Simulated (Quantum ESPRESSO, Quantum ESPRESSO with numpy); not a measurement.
# Band extrema and thermoelectric coefficients of Ba2SO (invented, CuAu-ordered zincblende type), part 2 of 2

Wanted: the gap, valleys, effective masses and constant-relaxation-time transport of Ba2SO (invented, CuAu-ordered zincblende type).

Quantum ESPRESSO 7.5; DFT PBE, scalar-relativistic, plane waves, GBRV ultrasoft pseudopotentials.

So far. Step 6 (Bands along a path): The path shows an indirect gap of 2.15 eV (valence top at A, conduction bottom at Γ). The least direct gap is 2.20 eV. Step 7 (Curvature at the band edges): The refined gap is 2.146 eV, within a few meV of the value on the ground-state mesh. Spin–orbit coupling is left out, and with these heavy atoms it can move the edges and change the masses.

## (8) Transport from the interpolated bands

Boltzmann transport with one relaxation time: doping only moves the chemical potential, and τ drops out of the Seebeck and Hall coefficients.

This step: DFT PBE, scalar-relativistic, plane waves, GBRV ultrasoft pseudopotentials (Quantum ESPRESSO with numpy post-processing).

This step gave:

```
hole density-of-states mass at 300 K     : 6.24 m_e, all valleys
electron density-of-states mass at 300 K : 0.459 m_e, all valleys; rough where light
gap used                                 : 2.146 eV
```

Rigid bands, constant relaxation time; rows that the mesh does not resolve are left out; y agrees with x. Transport, by row, the first 40 of 48 rows:

| T (K) | doping (cm^-3, + holes) | mu - E_VBM (eV) | S x (uV/K) | S z (uV/K) | sigma/tau x (1/(Ω m s)) | sigma/tau z (1/(Ω m s)) | kappa_e/tau x (W/(m K s)) | kappa_e/tau z (W/(m K s)) | S² sigma/tau x (W/(m K² s)) | S² sigma/tau z (W/(m K² s)) | R_H, B along z (cm³/C) | Lorenz number (1e-8 V²/K²) | conductivity mass (m_e) | minority/majority carriers | mean S with tau ~ 1/DOS (uV/K) |
| --- | --- | --- | --- | --- | --- | --- | --- | --- | --- | --- | --- | --- | --- | --- | --- |
| 300 | -1.00e21 | 2.727 | -13.6 | -20.6 | 2.51e19 | 4.91e19 | 1.82e14 | 3.57e14 | 4.67e9 | 2.09e10 | -0.00626 | 2.42 | 0.851 | 6.10e-47 | 3.5 |
| 300 | -3.00e20 | 2.456 | -30.7 | -36.3 | 1.18e19 | 1.80e19 | 8.38e13 | 1.30e14 | 1.11e10 | 2.38e10 | -0.0207 | 2.38 | 0.609 | 7.10e-42 | -10.7 |
| 300 | -1.00e20 | 2.305 | -62.6 | -66.4 | 4.77e18 | 6.64e18 | 3.21e13 | 4.55e13 | 1.87e10 | 2.93e10 | -0.0625 | 2.26 | 0.522 | 7.50e-39 | -35.4 |
| 300 | -3.00e19 | 2.213 | -124 | -126.8 | 1.56e18 | 2.09e18 | 9.57e12 | 1.31e13 | 2.40e10 | 3.37e10 | -0.209 | 2.07 | 0.487 | 8.70e-37 | -86.8 |
| 300 | -1.00e19 | 2.164 | -201.7 | -204 | 5.36e17 | 7.12e17 | 3.06e12 | 4.17e12 | 2.18e10 | 2.96e10 | -0.625 | 1.92 | 0.474 | 1.70e-35 | -159.2 |
| 300 | -3.00e18 | 2.125 | -298.7 | -300.8 | 1.62e17 | 2.15e17 | 8.97e11 | 1.22e12 | 1.45e10 | 1.95e10 | -2.08 | 1.86 | 0.47 | 2.60e-34 | -252.7 |
| 300 | -1.00e18 | 2.095 | -391.4 | -393.3 | 5.43e16 | 7.19e16 | 2.97e11 | 4.03e11 | 8.32e9 | 1.11e10 | -6.25 | 1.84 | 0.468 | 2.60e-33 | -344 |
| 300 | -1.00e17 | 2.034 | -588.9 | -590.8 | 5.44e15 | 7.20e15 | 2.95e10 | 4.01e10 | 1.89e9 | 2.51e9 | -62.5 | 1.83 | 0.468 | 2.70e-31 | -540.9 |
| 300 | 1.00e17 | 0.2139 | 894 | 1042 | 1.25e15 | 1.23e14 | 6.16e9 | 1.12e9 | 1.00e9 | 1.34e8 | 65.7 | 1.71 | 3.22 | 2.70e-31 | 873.1 |
| 300 | 1.00e18 | 0.1543 | 695.6 | 844 | 1.25e16 | 1.24e15 | 6.16e10 | 1.12e10 | 6.05e9 | 8.80e8 | 6.57 | 1.71 | 3.22 | 2.70e-33 | 674.7 |
| 300 | 3.00e18 | 0.1258 | 600.9 | 749.3 | 3.76e16 | 3.71e15 | 1.85e11 | 3.37e10 | 1.36e10 | 2.08e9 | 2.19 | 1.71 | 3.22 | 3.00e-34 | 580 |
| 300 | 1.00e19 | 0.0945 | 497.2 | 645.4 | 1.25e17 | 1.24e16 | 6.18e11 | 1.13e11 | 3.09e10 | 5.18e9 | 0.657 | 1.71 | 3.22 | 2.60e-35 | 476.2 |
| 300 | 3.00e19 | 0.0654 | 402.7 | 550.3 | 3.76e17 | 3.79e16 | 1.86e12 | 3.42e11 | 6.09e10 | 1.15e10 | 0.219 | 1.72 | 3.21 | 2.90e-36 | 381.4 |
| 300 | 1.00e20 | 0.032 | 299.5 | 445.1 | 1.25e18 | 1.34e17 | 6.35e12 | 1.19e12 | 1.12e11 | 2.65e10 | 0.0655 | 1.75 | 3.2 | 2.40e-37 | 277.4 |
| 300 | 3.00e20 | -0.0031 | 207.1 | 346.2 | 3.77e18 | 4.72e17 | 2.01e13 | 3.98e12 | 1.62e11 | 5.65e10 | 0.0217 | 1.84 | 3.17 | 2.00e-38 | 182.5 |
| 300 | 1.00e21 | -0.0582 | 116.6 | 225.5 | 1.24e19 | 2.66e18 | 7.38e13 | 1.95e13 | 1.69e11 | 1.35e11 | 0.00642 | 2.03 | 3.07 | 7.20e-40 | 85 |
| 600 | -1.00e21 | 2.717 | -27.6 | -41.3 | 2.46e19 | 4.83e19 | 3.44e14 | 6.90e14 | 1.88e10 | 8.25e10 | -0.0064 | 2.36 | 0.868 | 1.40e-23 | 5.7 |
| 600 | -3.00e20 | 2.446 | -61.1 | -72.2 | 1.14e19 | 1.77e19 | 1.49e14 | 2.45e14 | 4.24e10 | 9.23e10 | -0.021 | 2.23 | 0.627 | 9.00e-21 | -24.8 |
| 600 | -1.00e20 | 2.289 | -115.5 | -123.7 | 4.52e18 | 6.45e18 | 5.42e13 | 8.24e13 | 6.03e10 | 9.87e10 | -0.063 | 2.05 | 0.545 | 5.60e-19 | -72.9 |
| 600 | -3.00e19 | 2.181 | -198.7 | -205.4 | 1.46e18 | 2.02e18 | 1.62e13 | 2.40e13 | 5.76e10 | 8.50e10 | -0.21 | 1.91 | 0.514 | 1.50e-17 | -151.1 |
| 600 | -1.00e19 | 2.11 | -286.4 | -292.6 | 4.98e17 | 6.81e17 | 5.35e12 | 7.85e12 | 4.08e10 | 5.83e10 | -0.63 | 1.84 | 0.504 | 1.80e-16 | -236.6 |
| 600 | -3.00e18 | 2.043 | -387.6 | -393.6 | 1.50e17 | 2.05e17 | 1.60e12 | 2.34e12 | 2.26e10 | 3.18e10 | -2.1 | 1.82 | 0.501 | 2.20e-15 | -336.9 |
| 600 | -1.00e18 | 1.985 | -481.6 | -487.5 | 5.03e16 | 6.85e16 | 5.31e11 | 7.77e11 | 1.17e10 | 1.63e10 | -6.3 | 1.81 | 0.5 | 2.00e-14 | -430.5 |
| 600 | -1.00e17 | 1.865 | -679.7 | -685.5 | 5.03e15 | 6.86e15 | 5.31e10 | 7.76e10 | 2.32e9 | 3.22e9 | -63 | 1.81 | 0.5 | 2.00e-12 | -628.5 |
| 600 | 1.00e17 | 0.4731 | 973.1 | 1094 | 1.14e15 | 3.46e14 | 1.07e10 | 3.95e9 | 1.08e9 | 4.14e8 | 65.9 | 1.61 | 3.23 | 2.00e-12 | 934.1 |
| 600 | 1.00e18 | 0.3541 | 774.7 | 895.7 | 1.14e16 | 3.46e15 | 1.07e11 | 3.95e10 | 6.82e9 | 2.78e9 | 6.59 | 1.61 | 3.23 | 2.00e-14 | 735.6 |
| 600 | 3.00e18 | 0.2972 | 680 | 801 | 3.41e16 | 1.04e16 | 3.21e11 | 1.18e11 | 1.58e10 | 6.67e9 | 2.2 | 1.61 | 3.23 | 2.30e-15 | 641 |
| 600 | 1.00e19 | 0.2348 | 576.3 | 697.1 | 1.14e17 | 3.47e16 | 1.07e12 | 3.96e11 | 3.78e10 | 1.69e10 | 0.659 | 1.61 | 3.23 | 2.00e-16 | 537.2 |
| 600 | 3.00e19 | 0.1775 | 481.8 | 602.1 | 3.41e17 | 1.05e17 | 3.22e12 | 1.19e12 | 7.91e10 | 3.80e10 | 0.22 | 1.62 | 3.23 | 2.20e-17 | 442.6 |
| 600 | 1.00e20 | 0.1137 | 378.6 | 497.3 | 1.13e18 | 3.56e17 | 1.07e13 | 4.03e12 | 1.62e11 | 8.80e10 | 0.0659 | 1.62 | 3.23 | 2.00e-18 | 339.1 |
| 600 | 3.00e20 | 0.0524 | 285.5 | 399.7 | 3.36e18 | 1.13e18 | 3.24e13 | 1.26e13 | 2.74e11 | 1.80e11 | 0.0219 | 1.64 | 3.23 | 2.00e-19 | 245.1 |
| 600 | 1.00e21 | -0.0249 | 188 | 287.6 | 1.08e19 | 4.41e18 | 1.09e14 | 4.74e13 | 3.81e11 | 3.65e11 | 0.00658 | 1.7 | 3.26 | 1.30e-20 | 145.3 |
| 900 | -1.00e21 | 2.699 | -42.8 | -61.3 | 2.36e19 | 4.66e19 | 4.68e14 | 9.55e14 | 4.33e10 | 1.75e11 | -0.00665 | 2.24 | 0.901 | 1.40e-15 | 5.1 |
| 900 | -3.00e20 | 2.427 | -89.5 | -105.6 | 1.07e19 | 1.72e19 | 1.93e14 | 3.40e14 | 8.59e10 | 1.92e11 | -0.0215 | 2.09 | 0.657 | 1.50e-13 | -42.1 |
| 900 | -1.00e20 | 2.26 | -156.6 | -169.6 | 4.20e18 | 6.21e18 | 6.94e13 | 1.15e14 | 1.03e11 | 1.79e11 | -0.0642 | 1.93 | 0.579 | 3.90e-12 | -105.9 |
| 900 | -3.00e19 | 2.131 | -247.9 | -259.4 | 1.34e18 | 1.93e18 | 2.10e13 | 3.41e13 | 8.26e10 | 1.30e11 | -0.213 | 1.84 | 0.55 | 6.80e-11 | -194.9 |
| 900 | -1.00e19 | 2.035 | -338.6 | -349.7 | 4.57e17 | 6.49e17 | 7.01e12 | 1.13e13 | 5.24e10 | 7.94e10 | -0.64 | 1.8 | 0.541 | 7.10e-10 | -284.7 |
| 900 | -3.00e18 | 1.938 | -441 | -451.8 | 1.38e17 | 1.95e17 | 2.10e12 | 3.38e12 | 2.68e10 | 3.99e10 | -2.13 | 1.79 | 0.538 | 8.30e-9 | -386.7 |
| 900 | -1.00e18 | 1.852 | -535.2 | -546.1 | 4.61e16 | 6.52e16 | 7.01e11 | 1.13e12 | 1.32e10 | 1.94e10 | -6.39 | 1.79 | 0.537 | 7.50e-8 | -480.8 |
| 900 | -1.00e17 | 1.673 | -733.5 | -744.3 | 4.61e15 | 6.52e15 | 7.01e10 | 1.13e11 | 2.48e9 | 3.61e9 | -63.9 | 1.78 | 0.537 | 7.60e-6 | -679 |

Mean of the diagonal. The Seebeck coefficient by p-type doping:

| p-type doping (cm^-3) | 300 K (μV/K) | 600 K (μV/K) | 900 K (μV/K) |
| --- | --- | --- | --- |
| 1.0e17 | 944 | 1013 | 1050 |
| 1.0e18 | 745 | 815 | 852 |
| 3.0e18 | 650 | 720 | 757 |
| 1.0e19 | 547 | 617 | 653 |
| 3.0e19 | 452 | 522 | 559 |
| 1.0e20 | 348 | 418 | 455 |
| 3.0e20 | 254 | 324 | 360 |
| 1.0e21 | 153 | 221 | 258 |

The density of states has structure finer than the step of the table below, so its rows give means over 0.1 eV, whole bins alone (the curve runs from -1.5 to 3.64 eV). Peaks (eV: height): -0.92: 14.0, -0.74: 18.2, -0.62: 16.5, -0.50: 15.2, 3.22: 8.47, 3.34: 7.36.

The density of states by energy, zero at the valence-band maximum; means over each step:

energy (eV), density of states (states/eV/cell) and a bar:
```
     -1.4        0.5 #
     -1.3        3.2 #######
     -1.2        5.5 ############
     -1.1        6.9 ###############
     -1.0        9.3 #####################
     -0.9       12.0 ###########################
     -0.8       12.0 ###########################
     -0.7       13.5 ##############################
     -0.6       12.0 ###########################
     -0.5       12.5 ############################
     -0.4       11.9 ###########################
     -0.3        9.5 #####################
     -0.2        7.0 ################
     -0.1        3.1 #######
      0.0        1.0 ##
      0.1        0.0 
      0.2        0.0 
      0.3        0.0 
      0.4        0.0 
      0.5        0.0 
      0.6        0.0 
      0.7        0.0 
      0.8        0.0 
      0.9        0.0 
      1.0        0.0 
      1.1        0.0 
      1.2        0.0 
      1.3        0.0 
      1.4        0.0 
      1.5        0.0 
      1.6        0.0 
      1.7        0.0 
      1.8        0.0 
      1.9        0.0 
      2.0        0.0 
      2.1        0.0 
      2.2        0.1 
      2.3        0.1 
      2.4        0.2 
      2.5        0.3 #
      2.6        0.4 #
      2.7        0.5 #
      2.8        0.6 #
      2.9        0.8 ##
      3.0        1.2 ###
      3.1        2.2 #####
      3.2        5.6 ############
      3.3        5.7 #############
      3.4        1.9 ####
      3.5        0.9 ##
```

Settings: bands on 12×12×10 points, 1093 star functions (5 a point), sums on 72×72×50; no shift of the gap.

The thermal density-of-states mass of electrons, 0.46 mₑ, agrees with 0.45 mₑ from the curvature and the valley count.

## (9) Outcome

| Property | Result |
| --- | --- |
| gap | 2.146 eV, indirect |
| valence-band maximum | A |
| conduction-band minimum | Γ |
| electron masses (mₑ) | 0.378, 0.483, 0.483 |
| hole masses along [100], from the top branch down (mₑ) | 1.5 |
| hole masses along [001], from the top branch down (mₑ) |  |
| Seebeck coefficient at 300 K, n-type 1e19 cm⁻³ (x, y, z) | -202, -202, -204 µV/K |
| Seebeck coefficient at 300 K, p-type 1e19 cm⁻³ (x, y, z) | 497, 497, 645 µV/K |

Ba2SO (invented, CuAu-ordered zincblende type) has an indirect gap of 2.15 eV at this level, from A to Γ, with conductivity masses of 0.44 mₑ (from the curvature) for electrons and 3.2 mₑ (thermal average) for holes. At 1e20 cm⁻³ and 300 K the power factor over τ is larger for holes, by a factor of 3.8; equal relaxation times are assumed, which favours heavy bands. Between 1e17 and 1e18 cm⁻³ the Seebeck coefficient of holes falls by 198 µV/K, the (k/e) ln 10 = 198 µV/K a decade of a non-degenerate gas. Semilocal functionals usually give gaps that are too small, and light masses that are too light along with them. Spin–orbit coupling is left out, which can shift and split bands of the heavier elements. The structure was built on a prototype and is not known to exist; its stability against other structures was not tested.

Measured cost of this study's runs, whether or not they are used above (Quantum ESPRESSO's pw.x, PBE, Ba2SO, 4 atoms, cutoff 45 Ry), all on 4 MPI ranks of Arm Neoverse V2, shared host:

| run | k-mesh | dense mesh | runs | wall time |
| --- | --- | --- | --- | --- |
| SCF | 4×4×4 | – | 1 | 18 s |
| cell relaxation | 6×6×4 | – | 1 | 7.6 min |
| SCF | 6×6×4 | – | 1 | 29 s |
| states at fixed density | 12×12×10 | 12×12×10 | 1 | 66 s |
| bands at fixed density | – | – | 2 | 29 to 70 s each |

Each time is that of one step. Some steps read the files of earlier runs, which need not all be listed here.

[Launcher and loader lines and one remark on files are left out of these logs.]

[Logs are printed without paths, hosts, clocks, repeated set-up lines and the standing remarks that a program may print on its own settings, such as how far it seeks lower states.]

[Hosts, paths, dates, database ids (printed as entryN), source tags and the programs' standing remarks are cut or masked in the printed files.]
